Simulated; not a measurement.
Computed results, one entry a study.

**W2NOS MXene monolayer in a perpendicular field**

The cell holds 5 atoms: 1 S, 2 W, 1 N and 1 O. Cell: a = 2.924 Å, b = 2.924 Å, c = 23.751 Å, α = 90.0°, β = 90.0°, γ = 120.0°. Vacuum lies along c.

```xyz
5
Lattice="2.9242 0.0000 0.0000 -1.4621 2.5324 0.0000 0.0000 0.0000 23.7508" Properties=species:S:1:pos:R:3
S     0.0000    1.6883    9.0000
W     1.4621    0.8441   10.6732
N     0.0000    0.0000   12.2174
W     0.0000    1.6883   13.5553
O     1.4621    0.8441   14.7508
```

```
method                                        : plane-wave DFT, PBE-D3(BJ), built-in PAW (and 3 further levels or steps)
program                                       : unnamed code
settings of one run                           : cutoff 420 eV, 18×18×1 k-mesh, smearing width 0.02585 eV, 1 layers, stack W2NOS MXene monolayer
cost                                          : 10 runs, 4.9 min in all on 4 threads of Intel Xeon Platinum 8259CL at 2.50GHz (Skylake/Cascade Lake), shared host (the runs of this entry)
notes                                         : The program’s warnings: xc potential rough in thin density. There is no gap over 0.03 eV, with or without the field. The first relaxation ran with spin and lost its moment, and the later runs have none; other magnetic states were not tried. Spin-orbit coupling is left out, which matters for the bands of elements this heavy. The MXene’s terminations sit over the metal atoms of its far layer; the site over carbon or nitrogen, which some compounds prefer, was not run.
gap without field                             : none
work function, upper face                     : 6.07 eV
step between the vacuum levels                : 1.22 eV
equivalent conductor thickness, atoms held    : 7.33 Å
equivalent conductor thickness, atoms relaxed : 7.44 Å
```

The induced dipole equals that of a perfect conductor 7.33 Å thick, while the outer atoms lie 5.75 Å apart. The two faces differ: the vacuum level above lies 1.22 eV higher than the one below.

[Logs are printed without paths, hosts, clocks, repeated set-up lines and the standing remarks that a program may print on its own settings, such as how far it seeks lower states.]

[Hosts, paths, dates, database ids (printed as entryN), source tags and the programs' standing remarks are cut or masked in the printed files.]

[Maps of the electrostatic potential energy from the program leave out the sawtooth potential of an applied field or a dipole correction, so their vacuum need not be flat; planar profiles and work functions include it.]
